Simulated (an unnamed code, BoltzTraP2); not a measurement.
**Band extrema and thermoelectric coefficients of LiTlCl2 (invented, CuAu-ordered zincblende type)**

How do electrons and holes move in LiTlCl2 (invented, CuAu-ordered zincblende type)? Find the band edges, their curvature and the transport coefficients against doping.

Calculated with the unnamed code; DFT PBEsol, scalar-relativistic, plane waves, PAW.

## (1) The starting structure

It takes space group P-4m2 (No. 115, tetragonal). Conventional cell: a = 4.513 Å, b = 4.513 Å, c = 6.382 Å, α = 90.00°, β = 90.00°, γ = 90.00°. Nearest to Li lie 4 Cl at 2.76 Å. Nearest to Tl lie 4 Cl at 2.76 Å. Nearest to Cl lie 2 Li at 2.76 Å and 2 Tl at 2.76 Å. Farther neighbours and most contacts between anions are not listed.

## (2) A first look on a coarse mesh

A coarse mesh with broad smearing shows cheaply whether there is a gap and how far the cell is from rest. The later settings follow from it.

The input, input.yaml:

```yaml
crystal:
  lattice:
    - [4.51294, 0.0, 0.0]
    - [0.0, 4.51294, 0.0]
    - [0.0, 0.0, 6.38226]
  atoms:
    - { symbol: Li, position: [0.0, 0.0, 0.0] }
    - { symbol: Tl, position: [0.5, 0.5, 0.5] }
    - { symbol: Cl, position: [0.0, 0.5, 0.25] }
    - { symbol: Cl, position: [0.5, 0.0, 0.75] }
kpoints:
  mp_grid: { grid: [4, 4, 4] }
hamiltonian:
  xc: pbesol
scf:
  occupations: { method: gaussian, width: 0.1 }
output:
  forces: true
  stress: true
  eigenvalues: true
```

Command:

```sh
$ dft run input.yaml --threads 2 --pin off --max-ram 5120MiB --backend cpu --events-out ev --progress --plain --runs-dir out
```

Numbers of over 12 decimals in the logs are rounded to 6 here.

Output:

```text
Engine: dft, x86_64-unknown-linux-gnu
Pseudopotentials: kind: paw
Pseudopotential: Li, paw, valence charge 3, recommended cutoff 420 eV (normal), Li.paw
Pseudopotential: Tl, paw, valence charge 13, recommended cutoff 420 eV (normal), Tl.paw
Pseudopotential: Cl, paw, valence charge 7, recommended cutoff 420 eV (normal), Cl.paw
Functional definition: PBEsol
  exchange = pbesol_x
  correlation = pbesol_c
Crystal: 4 atoms, lattice volume = 129.985 Å³
Basis set: ecut = 420 eV, 2509 PW (Γ), exchange–correlation on 64×64×90 points (8 copies of the dense FFT grid, shifted against one another)
Bands: 19, of which v1, the nominal top of the filled ones, is band 15 counted from 1 (14 counted from 0)
Symmetry: 8 space group operations
Space group: P-4m2 (ITA 115), of the structure as read, at distance tolerance 5.1e-5 Å
k-points: 18 of 64 (time reversal used)
Non-local potential: Li, projectors of the file, l = 0: 3, l = 1: 2, l = 2: 1
Non-local potential: Tl, projectors of the file, l = 0: 2, l = 1: 2, l = 2: 2, l = 3: 1
Non-local potential: Cl, projectors of the file, l = 0: 2, l = 1: 2, l = 2: 2
PAW form: soft (Blöchl's): semilocal exchange-correlation on the pseudo side does not see the compensation charge
PAW frozen core: Tl, regenerated for the run's functional, and the local potential with it (the file was generated under x = pbe(κ = 0.804, μ = 0.219515), c = pbe(β = 0.066725))
PAW frozen core: Cl, regenerated for the run's functional, and the local potential with it (the file was generated under x = pbe(κ = 0.804, μ = 0.219515), c = pbe(β = 0.066725))
PAW one-centre angular grid: Li, 110 points (default); XC on 64 Gauss nodes
PAW one-centre angular grid: Tl, 590 points (default); XC on 64 Gauss nodes
PAW one-centre angular grid: Cl, 110 points (default); XC on 64 Gauss nodes
Initial density: superposition of atomic densities (neutral atoms: chi_scale 0, normalization atom), corrected by the library's trained network
Initial wavefunctions: pseudopotential atomic-orbital guess
Functional: x = pbesol(κ = 0.804, μ = 0.123457), c = pbesol(β = 0.046)
SCF iter   1: F=—  HF=-13624.616470 eV  |F-HF|=—  |Δ(HF+E_count)|=         —  Δρ=3.24e-3  dr2=1.92e-2  ethr=1.77e-3  ⟨swp⟩=5.8  Hψ=1670  notcnv=0
preconditioner: auto → Resta (q_TF=auto, 2.137 Å⁻¹)  ε∞=3.2  [insulator: Δε(μ)=2.071 eV  Ē_g=11.750 eV  σ=0.100 eV  W_gap=1.00  n_scr=20 (ndim 8)  ℏωp=17.2 eV  f_vac=0.200  D(μ)=0.00/eV (n_scr^D=0)  ε∞_Penn≈3.2]
SCF iter   2: F=—  HF=-13624.608967 eV  |F-HF|=—  |Δ(HF+E_count)|=   7.50e-3  Δρ=1.08e-3  dr2=1.74e-3  ethr=6.41e-5  ⟨swp⟩=2.6  Hψ=722  notcnv=0
SCF iter   3: F=—  HF=-13624.609161 eV  |F-HF|=—  |Δ(HF+E_count)|=   1.94e-4  Δρ=3.20e-4  dr2=1.32e-4  ethr=5.79e-6  ⟨swp⟩=2.6  Hψ=552  notcnv=0
SCF iter   4: F=—  HF=-13624.609356 eV  |F-HF|=—  |Δ(HF+E_count)|=   1.95e-4  Δρ=6.08e-5  dr2=1.02e-5  ethr=4.39e-7  ⟨swp⟩=2.0  Hψ=467  notcnv=0
SCF iter   5: F=—  HF=-13624.609377 eV  |F-HF|=—  |Δ(HF+E_count)|=   2.09e-5  Δρ=2.24e-5  dr2=1.06e-6  ethr=3.40e-8  ⟨swp⟩=2.0  Hψ=475  notcnv=0
SCF iter   6: F=-13624.609380 eV  HF=-13624.609379 eV  |F-HF|=2.81e-7  |Δ(HF+E_count)|=   2.24e-6  Δρ=5.79e-6  dr2=6.25e-8  ethr=3.33e-10  ⟨swp⟩=4.3  Hψ=1729  notcnv=0
SCF 1 converged in 6 iterations: F = -13624.609380 eV  dr2 = 6.25e-8
  greatest PAW one-centre occupation: 0.999 electrons in one spin orbital (limit 2), on the Li atom at site 0 (counted from 0), in its partial waves of l = 0
SCF converged after 6 iterations
Free energy (F): -13624.609380 eV
Harris-Foulkes:  -13624.609379 eV  (|F-HF|=2.81e-7)
Internal energy: -13624.609380 eV  (E = F + TS)
E sigma→0 (E₀):  -13624.609380 eV
Fermi energy:    3.514879 eV
--- Per-component energies (eV) ---
  E_band       = -227.844522
  E_kinetic    = 676.156582
  E_local      = -2179.775212  (includes V_loc(G=0)·N_el)
  E_nonlocal   = 344.778286
  E_hartree    = 803.134608
  E_xc         = -452.403689
  E_vxc        = -399.591666  (∫ρ·V_xc dr)
  E_paw        = -11317.957738  (= ΣΔE_a)
  E_vpaw       = -275.684911  (= ΣTr[D̂ρ^β])
  E_aug_tail   = 0.000233  (compensation charges beyond the density's cutoff)
  E_ewald      = -1498.737577
  E_core_change = 0.195129  (= ΣΔE_core)
  E_smearing   = -0.000000  (= −TS)
  E_closure    = -0.000000  (closes the sum)
  Σ components = -13624.609380   (vs F -13624.609380, Δ=0.00e0)
--- Forces (eV/Å), atoms counted from 1 ---
  atom   1  Li    -0.00000000     0.00000000     0.00000000
  atom   2  Tl     0.00000000     0.00000000     0.00000000
  atom   3  Cl     0.00000000     0.00000000    -1.56410046
  atom   4  Cl     0.00000000     0.00000000     1.56410046
  max |Σ_I F_I| component: 1.60e-17 eV/Å
--- Stress (GPa, compression-positive) ---
        2.081015       0.000000      -0.000000
        0.000000       2.081015       0.000000
       -0.000000       0.000000       2.014118
  P = ⅓ Tr σ = 2.0587 GPa (20.587 kbar)
--- Band table (eV; the first three rows and the last of 18) ---
  k-point 0: bands = [... 11 lower, -0.3693, -0.3619, -0.3619, 0.6453, 5.0020, 6.0556, 7.5877, 7.5877]
  k-point 1: bands = [... 11 lower, -0.6353, -0.4398, -0.4398, 1.0250, 4.7969, 6.2934, 7.6932, 7.6932]
  k-point 2: bands = [... 11 lower, -0.8232, -0.5480, -0.5480, 1.3463, 4.5706, 6.6281, 7.6214, 7.8235]
  k-point 17: bands = [... 11 lower, -1.1025, -1.0540, -1.0002, 2.4592, 6.0947, 6.0947, 7.8617, 7.8617]
```

It took 1.3 s on 2 threads of Intel Xeon 6975P-C (Granite Rapids), shared host; peak memory 0.39 GiB; 2.3 s of CPU time.

In the SCF lines HF is the Harris–Foulkes energy and dr2 the Hartree energy of the density residual, in eV; the loop may stop once dr2 is under the threshold and the program's other checks hold. Hψ counts applications of the Hamiltonian.

A gap read on the k-mesh alone can miss the band edges.

Numbers from this step:

| Property | Result |
| --- | --- |
| free energy | -13624.6094 eV |
| pressure | 2.059 GPa |
| energy per atom | -3406.1523 eV |
| volume per atom | 32.50 Å³ |
| VBM k | -0.5, -0.5, -0.5 |
| CBM k | 0, 0, -0.5 |
| gap on the ground-state mesh | 2.111 eV |
| direct gap on the ground-state mesh | 2.895 eV |

Force by atom:

```csv
atom,x (eV/Å),y (eV/Å),z (eV/Å),size
Li1,0.00,0.00,0.00,0.00
Tl2,0.00,0.00,0.00,0.00
Cl3,0.00,0.00,-1.56,1.56
Cl4,0.00,0.00,1.56,1.56
```

The cell starts compressed (2.1 GPa), and the mesh shows a gap of 2.11 eV.

## (3) Rough relaxation

The start is far from rest, so a rough relaxation on the coarse mesh comes first.

Changes to input.yaml since step 2:

```diff
@@ -20 +20,6 @@
   eigenvalues: true
+relax:
+  adjacent_minimum: "off"
+  f_tol: 0.05
+  max_steps: 80
+  cell: { stress_tol: 0.5 }
```

Output:

```text
[...]
Crystal: 4 atoms, lattice volume = 129.985 Å³
Basis set: ecut = 420 eV, 2509 PW (Γ), exchange–correlation on 64×64×90 points (8 copies of the dense FFT grid, shifted against one another)
Bands: 19, of which v1, the nominal top of the filled ones, is band 15 counted from 1 (14 counted from 0)
Symmetry: 8 space group operations
[...]
k-points: 18 of 64 (time reversal used)
[...]
SCF iter   1: F=—  HF=-13624.616470 eV  |F-HF|=—  |Δ(HF+E_count)|=         —  Δρ=3.24e-3  dr2=1.92e-2  ethr=1.77e-3  ⟨swp⟩=5.8  Hψ=1670  notcnv=0
[...]
SCF iter   6: F=-13624.609380 eV  HF=-13624.609379 eV  |F-HF|=2.81e-7  |Δ(HF+E_count)|=   2.24e-6  Δρ=5.79e-6  dr2=6.25e-8  ethr=3.33e-10  ⟨swp⟩=4.3  Hψ=1720  notcnv=0
SCF 1 converged in 6 iterations: F = -13624.609380 eV  dr2 = 6.25e-8
[...]
relax step   1: F+E_penalty+E_count = -13624.60937951 eV  Δ(F+E_penalty+E_count) = +0.000e0 eV  max|allowed force component| = 1.564e0 eV/Å  Δτ_max = 0.0000 Å  P = +2.059 GPa  Ω = 129.985 Å³  (6 SCF iters, dr2 threshold 1.00e-7 eV, accepted)
Crystal: 4 atoms, lattice volume = 132.246 Å³
Basis set: ecut = 420 eV, 2573 PW (Γ), exchange–correlation on 64×64×90 points (8 copies of the dense FFT grid, shifted against one another)
[...]
iter 1 solved again at ethr=8.67e-5 eV; its pass at ethr=3.10e-3 eV (dr2=2.60e-2 eV) is discarded
[...]
SCF iter   6: F=-13625.079858 eV  HF=-13625.079858 eV  |F-HF|=2.79e-8  |Δ(HF+E_count)|=   6.14e-7  Δρ=4.31e-6  dr2=3.28e-8  ethr=9.98e-10  ⟨swp⟩=2.1  Hψ=1247  notcnv=0
SCF 2 converged in 6 iterations: F = -13625.079858 eV  dr2 = 3.28e-8
relax step   2: F+E_penalty+E_count = -13625.07985795 eV  Δ(F+E_penalty+E_count) = -4.705e-1 eV  max|allowed force component| = 8.390e-1 eV/Å  Δτ_max = 0.1914 Å  P = -0.050 GPa  Ω = 132.246 Å³  energy of the carried Pulay correction = -1.438e-4 eV  (6 SCF iters, dr2 threshold 4.00e-7 eV, accepted)
Crystal: 4 atoms, lattice volume = 127.812 Å³
Basis set: ecut = 420 eV, 2485 PW (Γ), exchange–correlation on 64×64×90 points (8 copies of the dense FFT grid, shifted against one another)
[...]
SCF iter   6: F=-13625.325419 eV  HF=-13625.325419 eV  |F-HF|=4.78e-7  |Δ(HF+E_count)|=   6.60e-6  Δρ=7.59e-6  dr2=1.32e-7  ethr=1.33e-9  ⟨swp⟩=4.3  Hψ=1739  notcnv=0
SCF 3 converged in 6 iterations: F = -13625.325419 eV  dr2 = 1.32e-7
relax step   3: F+E_penalty+E_count = -13625.32541912 eV  Δ(F+E_penalty+E_count) = -2.456e-1 eV  max|allowed force component| = 2.823e-1 eV/Å  Δτ_max = 0.1981 Å  P = -0.747 GPa  Ω = 127.812 Å³  energy of the carried Pulay correction = +1.406e-4 eV  (6 SCF iters, dr2 threshold 4.00e-7 eV, accepted)
[...]
relax step   4: F+E_penalty+E_count = -13625.38050415 eV  Δ(F+E_penalty+E_count) = -5.509e-2 eV  max|allowed force component| = 1.851e-1 eV/Å  Δτ_max = 0.1593 Å  P = -0.191 GPa  Ω = 118.838 Å³  energy of the carried Pulay correction = +7.472e-4 eV  (6 SCF iters, dr2 threshold 4.00e-7 eV, accepted)
[...]
relax step   5: F+E_penalty+E_count = -13625.38859009 eV  Δ(F+E_penalty+E_count) = -8.086e-3 eV  max|allowed force component| = 1.789e-2 eV/Å  Δτ_max = 0.0473 Å  P = -0.182 GPa  Ω = 119.855 Å³  energy of the carried Pulay correction = +6.763e-4 eV  (5 SCF iters, dr2 threshold 4.00e-7 eV, accepted)
[...]
relax step   6: F+E_penalty+E_count = -13625.39014836 eV  Δ(F+E_penalty+E_count) = -1.558e-3 eV  max|allowed force component| = 1.042e-2 eV/Å  Δτ_max = 0.0029 Å  P = -0.070 GPa  Ω = 119.117 Å³  energy of the carried Pulay correction = +7.277e-4 eV  (6 SCF iters, accepted)
Basis set: ecut = 420 eV, 2317 PW (Γ), exchange–correlation on 60×60×90 points (8 copies of the dense FFT grid, shifted against one another)
[...]
SCF iter   4: F=-13625.389577 eV  HF=-13625.389577 eV  |F-HF|=1.09e-11  |Δ(HF+E_count)|=   1.11e-8  Δρ=2.47e-7  dr2=3.89e-11  ethr=1.33e-11  ⟨swp⟩=4.6  Hψ=1255  notcnv=0
SCF 7 converged in 4 iterations: F = -13625.389577 eV  dr2 = 3.89e-11
relax step   7: F+E_penalty+E_count = -13625.38957690 eV  Δ(F+E_penalty+E_count) = +5.715e-4 eV  max|allowed force component| = 1.039e-2 eV/Å  Δτ_max = 0.0000 Å  P = -0.074 GPa  Ω = 119.117 Å³  stress off target by 1.76e-1 GPa  SCF on the basis re-selected at this cell (its energy is not comparable with the rows above)  (4 SCF iters)
basis re-selected at this cell: Δ(F+E_penalty+E_count) = +5.715e-4 eV, ΔP = -0.003 GPa vs the last step (what re-selecting the basis moved, of the pressure what is left beyond the Pulay correction that the steps carried, after the strain that the cell walked since its last selection, with what the two solves' SCF thresholds leave and, on support functions, any second-order correction that the steps lacked; it is no measure of the basis error at this ecutwfc). The dense FFT grid was sized anew with the basis: this SCF ran on 30×30×45 points, the steps before it on 32×32×45, so part of this shift can come from that change (see relax.cell in the input reference). [rest of the remark cut]
SCF converged after 4 iterations
Free energy (F): -13625.389577 eV
[...]
Internal energy: -13625.389577 eV  (E = F + TS)
E sigma→0 (E₀):  -13625.389577 eV
Fermi energy:    3.408056 eV
[...]
--- Forces (eV/Å), atoms counted from 1 ---
  atom   1  Li    -0.00000000     0.00000000     0.00000000
  atom   2  Tl     0.00000000    -0.00000000     0.00000000
  atom   3  Cl    -0.00000000     0.00000000     0.01039386
  atom   4  Cl    -0.00000000     0.00000000    -0.01039386
  max |Σ_I F_I| component: 2.07e-16 eV/Å
--- Stress (GPa, compression-positive) ---
       -0.175640      -0.000000      -0.000000
       -0.000000      -0.175640       0.000000
       -0.000000       0.000000       0.130586
  P = ⅓ Tr σ = -0.0736 GPa (-0.736 kbar)
--- Band table (eV; the first three rows and the last of 18) ---
  k-point 0: bands = [... 11 lower, 0.0177, 0.5216, 0.5216, 0.7189, 6.0952, 7.5140, 7.5140, 7.6487]
  k-point 1: bands = [... 11 lower, -0.2631, 0.4483, 0.4483, 1.1952, 5.7464, 7.5602, 7.5602, 7.5697]
  k-point 2: bands = [... 11 lower, -0.3241, 0.3636, 0.3636, 1.5951, 5.3266, 7.5802, 7.6080, 7.6080]
  k-point 17: bands = [... 11 lower, -0.4073, -0.4073, -0.2381, 1.8943, 5.7132, 5.7132, 8.2367, 8.5598]
--- Relaxed structure (6 steps of the walk, 6 accepted, 1 SCFs on fresh bases) ---
  F+E_penalty+E_count = -13625.38957690 eV   max|allowed force component| = 1.039e-2 eV/Å   (the final SCF, on the basis selected at the relaxed cell)
  cell:  # Å, volume = 119.1168 Å³
    - [4.317904, 0, 0]
    - [0, 4.317904, 0.0]
    - [0, 0.0, 6.388916]
  atoms:
    - { symbol: Li, position: [0, 0, 1.0702280519218392e-18] }
    - { symbol: Tl, position: [0.5, 0.5, 0.5] }
    - { symbol: Cl, position: [0, 0.5, 0.171888] }
    - { symbol: Cl, position: [0.5, 0, 0.828112] }
```

It took 9.1 s on 2 threads; peak memory 0.41 GiB; 17 s of CPU time.

Relaxation path:

```csv
step,energy less that of the first step (eV),largest force component (eV/Å),pressure (GPa),volume (Å³)
1,0.0000,1.5641,2.06,129.99
2,-0.4705,0.8390,-0.05,132.25
3,-0.7160,0.2823,-0.75,127.81
4,-0.7711,0.1851,-0.19,118.84
5,-0.7792,0.0179,-0.18,119.85
6,-0.7808,0.0104,-0.07,119.12
7*,-0.7802,0.0104,-0.07,119.12
```

Relaxation steps marked * repeat the geometry before them on a plane-wave basis chosen anew for their cell, so energy and pressure can jump there.

The run keeps the 8 symmetry operations that it works with, so distortions that break them were not tested.

```csv
"conventional cell, symmetrised",before,after,change
a (Å),4.513,4.318,-4.3 %
b (Å),4.513,4.318,-4.3 %
c (Å),6.382,6.389,+0.1 %
volume (Å³/atom),32.50,29.78,-8.4 %
```

The atoms that moved most (Å, as changes of fractional coordinates times the final cell):

```csv
atom,dx,dy,dz,length
Cl3,0.000,0.000,-0.499,0.499
Cl4,0.000,0.000,0.499,0.499
```

The relaxed structure:

```cif
data_structure
_symmetry_space_group_name_H-M 'P 1'
_symmetry_Int_Tables_number 1
_cell_length_a 4.3179
_cell_length_b 4.3179
_cell_length_c 6.3889
_cell_angle_alpha 90.000
_cell_angle_beta 90.000
_cell_angle_gamma 90.000
_cell_volume 119.12
loop_
_atom_site_label
_atom_site_type_symbol
_atom_site_fract_x
_atom_site_fract_y
_atom_site_fract_z
_atom_site_occupancy
Li1 Li 0.00000 0.00000 0.00000 1
Tl2 Tl 0.50000 0.50000 0.50000 1
Cl3 Cl 0.00000 0.50000 0.17189 1
Cl4 Cl 0.50000 0.00000 0.82811 1
```

Numbers from this step:

```yaml
free_energy: -13625.3896 eV
pressure: -0.07356 GPa
energy_per_atom: -3406.3474 eV
volume_per_atom: 29.78 Å³
cbm_k: 0.25, -0.5, 0
gap_on_the_ground_state_mesh: 3.032 eV
direct_gap_on_the_ground_state_mesh: 3.214 eV
```

The relaxation ends with a largest force component of 0.010 eV/Å and a pressure of -0.07 GPa.

(Part 1 of 4 ends here.)

[Launcher and loader lines and one remark on files are left out of these logs.]

[Logs are printed without paths, hosts, clocks, repeated set-up lines and the standing remarks that a program may print on its own settings, such as how far it seeks lower states.]

[Hosts, paths, dates, database ids (printed as entryN), source tags and the programs' standing remarks are cut or masked in the printed files.]
